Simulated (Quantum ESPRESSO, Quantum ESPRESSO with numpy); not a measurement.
# Strain and the band edges of PbF2 (invented, CdI2 type), part 2 of 2

What does a small strain do to the gap and valleys of PbF2 (invented, CdI2 type)? The cell was relaxed beforehand at this level; its volume lies 9.2 % over that of the starting entry.

Quantum ESPRESSO 7.5; DFT PBE, scalar-relativistic, plane waves, SSSP efficiency pseudopotentials.

So far. Step 2 (Ground state): At this level the gap is 3.04 eV on the k-mesh of the self-consistent run, which can miss the band edges. Step 3 (Curvature at the band edges): The refined gap is 3.044 eV, within a few meV of the value on the ground-state mesh. Spin–orbit coupling is left out, and with these heavy atoms it can move the edges and change the masses.

## 9. Strained cell: along x, +1 %

Input file bands.in:

```
&CONTROL
  verbosity = 'high'
  calculation   = 'bands'
  prefix        = 'x'
  outdir        = './tmp'
  pseudo_dir    = './pseudo'
/
&SYSTEM
  nbnd = 20
  ibrav       = 0
  nat         = 3
  ntyp        = 2
  ecutwfc     = 60.0
  ecutrho     = 480.0
  occupations = 'fixed'
/
&ELECTRONS
  diago_full_acc = .true.
  diago_thr_init = 1.0d-9
  conv_thr         = 1.0d-10
  mixing_beta      = 0.7
  electron_maxstep = 100
/
ATOMIC_SPECIES
 Pb    207.2000  Pb.upf
 F      18.9984  F.upf
CELL_PARAMETERS angstrom
     4.022637184    0.000000000    0.000000000
    -2.011318592    3.449213853    0.000000000
     0.000000000    0.000000000    5.080068683
ATOMIC_POSITIONS crystal
 Pb     0.000000000   0.000000000   0.000000000
 F      0.334044394   0.668088789   0.194679137
 F      0.665955606   0.331911211   0.805320863
K_POINTS crystal
 2
   0.000000000  0.000000000  0.500000000 1
   0.333333333  0.333333333  0.500000000 1
```

Started as:

```bash
> OMP_NUM_THREADS=1 mpirun -n 4 pw.x -nk 4 -in bands.in > bands.out
```

What it wrote:

```text
[banner, memory and clock lines left out]
Program PWSCF v.7.5

     file Pb.upf: wavefunction(s)  6S renormalized

     Atomic positions and unit cell read from directory:
     ./tmp/x.save/

     Message from routine setup:
     using ibrav=0 with symmetry is DISCOURAGED, use correct ibrav instead

     Message from routine divide_et_impera:
     suboptimal parallelization: some nodes have no k-points

     G-vector sticks info

     bravais-lattice index     =            0
     lattice parameter (alat)  =       7.6017  a.u.
[...]
Computing kpt #:     1  of     1 on this pool

     ethr =  1.00E-09,  avg # of iterations = 76.0

     End of band structure calculation

          k = 0.0000 0.0000 0.3959 (  3768 PWs)   bands (ev):

   -18.6744 -18.3579 -12.7635 -12.7196 -12.7184 -12.6773 -12.6756  -3.4816
    -0.1548  -0.1370   0.0182   0.0253   0.1817   0.9804   5.1708   9.5880
     9.6386  13.2179  14.9708  16.2057

          k = 0.3333 0.5831 0.3959 (  3718 PWs)   bands (ev):

   -18.4984 -18.4924 -12.7482 -12.7135 -12.7092 -12.5338 -12.5296  -4.2267
    -1.0039  -0.9976  -0.3592   0.5413   0.5510   2.1249   7.0243   8.3834
     8.4154  12.1118  12.1263  16.3751

     XML data file, pseudopotentials, collected wavefunctions
```

It took 3 s on 4 MPI ranks of Arm Neoverse V1, shared host; peak memory 0.16 GiB; 12 s of CPU time.

From the highest filled level of the list; bands 1 to 14 are filled. Levels at the listed points:

```csv
k1,k2,k3,band 12 (eV),band 13 (eV),band 14 (eV),band 15 (eV),band 16 (eV),band 17 (eV)
0,0,0.5,-2.1,-1.943,-1.145,3.046,7.463,7.514
0.3333,0.3333,0.5,-1.584,-1.574,0,4.899,6.258,6.29
```

## 10. Ground state of the strained cell: along x, -1 %

The same strain reversed: the difference of the two runs gives the linear term.

The cell differs from the one that the last finished run ended in (a 4.023 → 3.943 Å, b 3.993 → 3.973 Å, γ 120.2 → 119.8°).

Input file relax.in:

```
&CONTROL
  calculation   = 'relax'
  prefix        = 'x'
  outdir        = './tmp'
  pseudo_dir    = './pseudo'
  tprnfor       = .true.
  tstress       = .true.
  forc_conv_thr = 1.5d-04
  etot_conv_thr = 1.0d-06
  nstep         = 40
/
&SYSTEM
  ibrav       = 0
  nat         = 3
  ntyp        = 2
  ecutwfc     = 60.0
  ecutrho     = 480.0
  occupations = 'fixed'
  nbnd        = 16
/
&ELECTRONS
  conv_thr         = 1.0d-10
  mixing_beta      = 0.7
  electron_maxstep = 100
/
&IONS
/
ATOMIC_SPECIES
 Pb    207.2000  Pb.upf
 F      18.9984  F.upf
CELL_PARAMETERS angstrom
     3.942981003    0.000000000    0.000000000
    -1.971490501    3.449213853    0.000000000
     0.000000000    0.000000000    5.080068683
ATOMIC_POSITIONS crystal
 Pb     0.000000000   0.000000000   0.000000000
 F      0.333333333   0.666666667   0.197558868
 F      0.666666667   0.333333333   0.802441132
K_POINTS automatic
 6 6 4 0 0 0
```

Started as:

```bash
> OMP_NUM_THREADS=1 mpirun -n 4 pw.x -nk 4 -in relax.in > relax.out
```

What it wrote:

```text
[banner, memory and clock lines left out]
Program PWSCF v.7.5

     file Pb.upf: wavefunction(s)  6S renormalized
     Message from routine setup:
     using ibrav=0 with symmetry is DISCOURAGED, use correct ibrav instead

     G-vector sticks info

     bravais-lattice index     =            0
     lattice parameter (alat)  =       7.4512  a.u.
     unit-cell volume          =     466.2416 (a.u.)^3
     number of atoms/cell      =            3
     number of atomic types    =            2
[...]
bfgs converged in   8 scf cycles and   7 bfgs steps
     (criteria: energy <  1.0E-06 Ry, force <  1.5E-04 Ry/Bohr)

     End of BFGS Geometry Optimization

     Final energy             =    -967.9674306767 Ry

     File ./tmp/x.bfgs deleted, as requested
Begin final coordinates

ATOMIC_POSITIONS (crystal)
[...]
F                0.3325179523        0.6650359055        0.2003559867
F                0.6674820477        0.3349640945        0.7996440133
End final coordinates

     XML data file, charge density, pseudopotentials, collected wavefunctions
[key lines of the parts left out:]
!    total energy              =    -967.96743068 Ry
convergence has been achieved in   3 iterations
```

Elapsed: 1.9 min, on 4 MPI ranks; peak memory 0.17 GiB; 7.4 min of CPU time.

The steps of the relaxation:

```
step  energy less that of the first step (eV)  largest force (eV/Å)
   1                                   0.0000                0.0570
   2                                  -0.0001                0.0526
   3                                  -0.0003                0.0478
   4                                  -0.0004                0.0405
   5                                  -0.0006                0.0297
   6                                  -0.0008                0.0135
   7                                  -0.0009                0.0011
   8                                  -0.0009                0.0010
```

The atoms that moved most (Å):

```
atom     dx      dy      dz  length
  F2  0.000  -0.006   0.014   0.015
  F3  0.000   0.006  -0.014   0.015
```

The relaxed structure:

```xyz
3
Lattice="3.9430 0.0000 0.0000 -1.9715 3.4492 0.0000 0.0000 0.0000 5.0801" Properties=species:S:1:pos:R:3 pbc="T T T"
Pb    0.0000    0.0000    0.0000
F     0.0000    2.2939    1.0178
F     1.9715    1.1554    4.0622
```

The relaxation ends 0.3 meV an atom lower, with a largest force of 0.0010 eV/Å.

## 11. Strained cell: along x, -1 %

bands.in: that of step 9 with these lines changed.

```diff
@@ -27,4 +27,4 @@
 CELL_PARAMETERS angstrom
-     4.022637184    0.000000000    0.000000000
-    -2.011318592    3.449213853    0.000000000
+     3.942981003    0.000000000    0.000000000
+    -1.971490501    3.449213853    0.000000000
      0.000000000    0.000000000    5.080068683
@@ -32,4 +32,4 @@
  Pb     0.000000000   0.000000000   0.000000000
- F      0.334044394   0.668088789   0.194679137
- F      0.665955606   0.331911211   0.805320863
+ F      0.332517952   0.665035906   0.200355987
+ F      0.667482048   0.334964094   0.799644013
 K_POINTS crystal
```

Started as:

```bash
> OMP_NUM_THREADS=1 mpirun -n 4 pw.x -nk 4 -in bands.in > bands.out
```

What it wrote:

```text
[banner, memory and clock lines left out]
Program PWSCF v.7.5

     file Pb.upf: wavefunction(s)  6S renormalized

     Atomic positions and unit cell read from directory:
     ./tmp/x.save/

     Message from routine setup:
     using ibrav=0 with symmetry is DISCOURAGED, use correct ibrav instead

     Message from routine divide_et_impera:
     suboptimal parallelization: some nodes have no k-points

     G-vector sticks info

     bravais-lattice index     =            0
     lattice parameter (alat)  =       7.4512  a.u.
[...]
c_bands:  1 eigenvalues not converged

     ethr =  1.00E-09,  avg # of iterations = 89.0

     End of band structure calculation

          k = 0.0000 0.0000 0.3881 (  3696 PWs)   bands (ev):

   -18.5590 -18.2518 -12.5690 -12.5260 -12.5235 -12.4917 -12.4911  -3.3817
    -0.0319  -0.0094   0.1698   0.1783   0.3051   1.1848   5.3702   9.8695
     9.9190  13.4870  15.2738  16.4978

          k = 0.3333 0.5716 0.3881 (  3666 PWs)   bands (ev):

   -18.3855 -18.3796 -12.5459 -12.5177 -12.5126 -12.3431 -12.3392  -4.0635
    -0.8971  -0.8910  -0.2801   0.6588   0.6681   2.3292   7.3572   8.5241
     8.5673  12.4207  12.4394  16.6173

     XML data file, pseudopotentials, collected wavefunctions
```

Run time: 2.9 s. Hardware: 4 MPI ranks; peak memory 0.16 GiB.

From the highest filled level of the list; bands 1 to 14 are filled. Levels at the listed points:

```csv
k1,k2,k3,band 12 (eV),band 13 (eV),band 14 (eV),band 15 (eV),band 16 (eV),band 17 (eV)
0,0,0.5,-2.151,-2.024,-1.144,3.041,7.54,7.59
0.3333,0.3333,0.5,-1.67,-1.661,0,5.028,6.195,6.238
```

## 12. Ground state of the strained cell: along z, +1 %

A stretch along z gives the potentials and stresses for that axis.

The cell differs from the one that the last finished run ended in (a 3.943 → 3.983 Å, b 3.973 → 3.983 Å, c 5.080 → 5.131 Å, γ 119.8 → 120.0°).

relax.in: that of step 10 with these lines changed.

```diff
@@ -31,5 +31,5 @@
 CELL_PARAMETERS angstrom
-     3.942981003    0.000000000    0.000000000
-    -1.971490501    3.449213853    0.000000000
-     0.000000000    0.000000000    5.080068683
+     3.982809094    0.000000000    0.000000000
+    -1.991404547    3.449213853    0.000000000
+     0.000000000    0.000000000    5.130869370
 ATOMIC_POSITIONS crystal
```

Started as:

```bash
> OMP_NUM_THREADS=1 mpirun -n 4 pw.x -nk 4 -in relax.in > relax.out
```

What it wrote:

```text
[banner, memory and clock lines left out]
Program PWSCF v.7.5

     file Pb.upf: wavefunction(s)  6S renormalized
     Message from routine setup:
     using ibrav=0 with symmetry is DISCOURAGED, use correct ibrav instead

     G-vector sticks info

     bravais-lattice index     =            0
     lattice parameter (alat)  =       7.5264  a.u.
     unit-cell volume          =     475.6606 (a.u.)^3
     number of atoms/cell      =            3
     number of atomic types    =            2
[...]
bfgs converged in   8 scf cycles and   7 bfgs steps
     (criteria: energy <  1.0E-06 Ry, force <  1.5E-04 Ry/Bohr)

     End of BFGS Geometry Optimization

     Final energy             =    -967.9675649819 Ry

     File ./tmp/x.bfgs deleted, as requested
Begin final coordinates

ATOMIC_POSITIONS (crystal)
[...]
F                0.3333333330        0.6666666670        0.1955439167
F                0.6666666670        0.3333333330        0.8044560833
End final coordinates

     XML data file, charge density, pseudopotentials, collected wavefunctions
[key lines of the parts left out:]
!    total energy              =    -967.96756498 Ry
convergence has been achieved in   1 iterations
```

The job ended after 72 s (4 MPI ranks; peak memory 0.17 GiB).

## 13. Strained cell: along z, +1 %

bands.in: that of step 11 with these lines changed.

```diff
@@ -27,9 +27,9 @@
 CELL_PARAMETERS angstrom
-     3.942981003    0.000000000    0.000000000
-    -1.971490501    3.449213853    0.000000000
-     0.000000000    0.000000000    5.080068683
+     3.982809094    0.000000000    0.000000000
+    -1.991404547    3.449213853    0.000000000
+     0.000000000    0.000000000    5.130869370
 ATOMIC_POSITIONS crystal
  Pb     0.000000000   0.000000000   0.000000000
- F      0.332517952   0.665035906   0.200355987
- F      0.667482048   0.334964094   0.799644013
+ F      0.333333333   0.666666667   0.195543917
+ F      0.666666667   0.333333333   0.804456083
 K_POINTS crystal
```

Started as:

```bash
> OMP_NUM_THREADS=1 mpirun -n 4 pw.x -nk 4 -in bands.in > bands.out
```

What it wrote:

```text
[banner, memory and clock lines left out]
Program PWSCF v.7.5

     file Pb.upf: wavefunction(s)  6S renormalized

     Atomic positions and unit cell read from directory:
     ./tmp/x.save/

     Message from routine setup:
     using ibrav=0 with symmetry is DISCOURAGED, use correct ibrav instead

     Message from routine divide_et_impera:
     suboptimal parallelization: some nodes have no k-points

     G-vector sticks info

     bravais-lattice index     =            0
     lattice parameter (alat)  =       7.5264  a.u.
[...]
Computing kpt #:     1  of     1 on this pool

     ethr =  1.00E-09,  avg # of iterations = 76.5

     End of band structure calculation

          k = 0.0000 0.0000 0.3881 (  3780 PWs)   bands (ev):

   -18.7095 -18.3957 -12.7565 -12.7118 -12.7118 -12.6748 -12.6748  -3.5211
    -0.1742  -0.1742   0.0044   0.0044   0.1616   0.9775   5.1920   9.6597
     9.6597  13.0876  14.9546  16.3258

          k = 0.3333 0.5774 0.3881 (  3726 PWs)   bands (ev):

   -18.5309 -18.5309 -12.7375 -12.7035 -12.7035 -12.5269 -12.5269  -4.2402
    -1.0352  -1.0352  -0.4057   0.5088   0.5088   2.1349   7.1228   8.3768
     8.3768  12.1539  12.1539  16.2610

     XML data file, pseudopotentials, collected wavefunctions
```

It took 2.9 s on 4 MPI ranks; peak memory 0.16 GiB; 11 s of CPU time.

From the highest filled level of the list; bands 1 to 14 are filled. Levels at the listed points:

```
    k1      k2   k3  band 12 (eV)  band 13 (eV)  band 14 (eV)  band 15 (eV)  band 16 (eV)  band 17 (eV)
     0       0  0.5        -2.131        -1.973        -1.157         3.057         7.525         7.525
0.3333  0.3333  0.5        -1.626        -1.626             0         4.988         6.242         6.242
```

## 14. Ground state of the strained cell: along z, -1 %

The same strain reversed: the difference of the two runs gives the linear term.

The cell differs from the one that the last finished run ended in (c 5.131 → 5.029 Å).

relax.in: that of step 12 with these lines changed.

```diff
@@ -33,3 +33,3 @@
     -1.991404547    3.449213853    0.000000000
-     0.000000000    0.000000000    5.130869370
+     0.000000000    0.000000000    5.029267996
 ATOMIC_POSITIONS crystal
```

Started as:

```bash
> OMP_NUM_THREADS=1 mpirun -n 4 pw.x -nk 4 -in relax.in > relax.out
```

What it wrote:

```text
[banner, memory and clock lines left out]
Program PWSCF v.7.5

     file Pb.upf: wavefunction(s)  6S renormalized
     Message from routine setup:
     using ibrav=0 with symmetry is DISCOURAGED, use correct ibrav instead

     G-vector sticks info

     bravais-lattice index     =            0
     lattice parameter (alat)  =       7.5264  a.u.
     unit-cell volume          =     466.2416 (a.u.)^3
     number of atoms/cell      =            3
     number of atomic types    =            2
[...]
bfgs converged in   8 scf cycles and   7 bfgs steps
     (criteria: energy <  1.0E-06 Ry, force <  1.5E-04 Ry/Bohr)

     End of BFGS Geometry Optimization

     Final energy             =    -967.9675469843 Ry

     File ./tmp/x.bfgs deleted, as requested
Begin final coordinates

ATOMIC_POSITIONS (crystal)
[...]
F                0.3333333330        0.6666666670        0.1995111786
F                0.6666666670        0.3333333330        0.8004888214
End final coordinates

     XML data file, charge density, pseudopotentials, collected wavefunctions
[key lines of the parts left out:]
!    total energy              =    -967.96754698 Ry
convergence has been achieved in   1 iterations
```

Wall time 68 s (4 MPI ranks); peak memory 0.17 GiB; 4.5 min of CPU time.

## 15. Strained cell: along z, -1 %

bands.in: that of step 13 with these lines changed.

```diff
@@ -29,7 +29,7 @@
     -1.991404547    3.449213853    0.000000000
-     0.000000000    0.000000000    5.130869370
+     0.000000000    0.000000000    5.029267996
 ATOMIC_POSITIONS crystal
  Pb     0.000000000   0.000000000   0.000000000
- F      0.333333333   0.666666667   0.195543917
- F      0.666666667   0.333333333   0.804456083
+ F      0.333333333   0.666666667   0.199511179
+ F      0.666666667   0.333333333   0.800488821
 K_POINTS crystal
```

Started as:

```bash
> OMP_NUM_THREADS=1 mpirun -n 4 pw.x -nk 4 -in bands.in > bands.out
```

What it wrote:

```text
[banner, memory and clock lines left out]
Program PWSCF v.7.5

     file Pb.upf: wavefunction(s)  6S renormalized

     Atomic positions and unit cell read from directory:
     ./tmp/x.save/

     Message from routine setup:
     using ibrav=0 with symmetry is DISCOURAGED, use correct ibrav instead

     Message from routine divide_et_impera:
     suboptimal parallelization: some nodes have no k-points

     G-vector sticks info

     bravais-lattice index     =            0
     lattice parameter (alat)  =       7.5264  a.u.
[...]
Computing kpt #:     1  of     1 on this pool

     ethr =  1.00E-09,  avg # of iterations = 74.5

     End of band structure calculation

          k = 0.0000 0.0000 0.3960 (  3684 PWs)   bands (ev):

   -18.5246 -18.2150 -12.5742 -12.5298 -12.5298 -12.4924 -12.4924  -3.3387
     0.0067   0.0067   0.1905   0.1905   0.3234   1.1858   5.3490   9.8459
     9.8459  13.6227  15.2845  16.4966

          k = 0.3333 0.5774 0.3960 (  3690 PWs)   bands (ev):

   -18.3481 -18.3481 -12.5554 -12.5215 -12.5215 -12.3445 -12.3445  -4.0501
    -0.8609  -0.8609  -0.2353   0.7002   0.7002   2.3199   7.2576   8.5725
     8.5725  12.3942  12.3942  16.7381

     XML data file, pseudopotentials, collected wavefunctions
```

Elapsed: 2.9 s, on 4 MPI ranks; peak memory 0.16 GiB; 11 s of CPU time.

From the highest filled level of the list; bands 1 to 14 are filled. Levels at the listed points:

```
    k1      k2   k3  band 12 (eV)  band 13 (eV)  band 14 (eV)  band 15 (eV)  band 16 (eV)  band 17 (eV)
     0       0  0.5        -2.129        -1.996        -1.134         3.029         7.526         7.526
0.3333  0.3333  0.5         -1.62         -1.62             0         4.938         6.253         6.253
```

## 16. Deformation potentials

Levels of different cells share no zero. Differences between bands need none; single edges are taken against the potential at the nuclei and a deep semicore band.

This step: DFT PBE, scalar-relativistic, plane waves, SSSP efficiency pseudopotentials (Quantum ESPRESSO with numpy post-processing).

Numbers from this step:

| Quantity | Value |
| --- | --- |
| modulus for uniform scaling (Voigt) | 20.4 GPa |
| conduction volume potential | -2.399 eV, from the deepest semicore band |
| valence volume potential | -3.017 eV, from the deepest semicore band |
| longitudinal constants | 68.1, 68.1, 1.8 GPa, along x, y and z of the run's Cartesian frame, ions relaxed |
| effective acoustic potentials | 3.14, 3.18 eV, electrons and holes, as the scattering model takes them: the volume part, with a shear part where a uniaxial potential or b and d were obtained; below cubic symmetry the r.m.s. over the strain directions that were run, each counted once |
| bulk modulus | 1.7 GPa |
| volume deformation potential of the gap | 0.618 eV, dE_gap/dlnV |

Central differences at +-0.01; hydro per unit volume strain; mean over a degenerate set; potential at the nuclei: smooth potential under a Gaussian of 0.2 Å, mean over atoms; neither reference gives absolute potentials. Deformation, by row:

```
strain        band  point  kx (Å⁻¹)  ky (Å⁻¹)  kz (Å⁻¹)  dE/d(strain), from the electrostatic potential at the nuclei (eV)  the same from the deepest semicore band (eV)  lowest branch less the mean (eV)  highest branch less the mean (eV)
 hydro  conduction      A         0         0    -0.618                                                             -1.141                                        -2.399                                 -                                  -
 hydro     valence      H     0.526    -0.911    -0.618                                                             -1.759                                        -3.017                                 -                                  -
    xx  conduction      A         0         0    -0.618                                                             -2.353                                        -4.255                                 -                                  -
    xx     valence      H     0.526    -0.911    -0.618                                                             -2.592                                        -4.493                                 -                                  -
    zz  conduction      A         0         0    -0.618                                                              1.288                                         1.292                                 -                                  -
    zz     valence      H     0.526    -0.911    -0.618                                                             -0.115                                        -0.111                                 -                                  -
```

One per cent more volume, by uniform scaling, moves the gap of 3.04 eV by +6 meV.

## 17. Outcome

```yaml
modulus_for_uniform_scaling_voigt: 20.4 GPa
conduction_volume_potential: -2.399 eV, from the deepest semicore band
valence_volume_potential: -3.017 eV, from the deepest semicore band
longitudinal_constants: 68.1, 68.1, 1.8 GPa, along x, y and z of the run's Cartesian frame, ions relaxed
effective_acoustic_potentials: 3.14, 3.18 eV, electrons and holes, as the scattering model takes them: the volume part, with a shear part where a uniaxial potential or b and d were obtained; below cubic symmetry the r.m.s. over the strain directions that were run, each counted once
bulk_modulus: 1.7 GPa
volume_deformation_potential_of_the_gap: 0.618 eV, dE_gap/dlnV
```

The gap changes by 0.62 eV per unit of uniform volume strain; no pressure coefficient is given, since the simple scheme used here fails for monoclinic and triclinic cells, for very soft cells and where levels near the edge can cross. Uniform shrinking of the cell narrows the gap. Differences between bands need no reference. Shifts of a single edge depend on the reference, and neither one used here is absolute. Spin–orbit coupling is left out, which can shift and split bands of the heavier elements. The structure was built on a prototype and is not known to exist; its stability against other structures was not tested.

[Launcher and loader lines and one remark on files are left out of these logs.]

[Logs are printed without paths, hosts, clocks, repeated set-up lines and the standing remarks that a program may print on its own settings, such as how far it seeks lower states.]

[Hosts, paths, dates, database ids (printed as entryN), source tags and the programs' standing remarks are cut or masked in the printed files.]
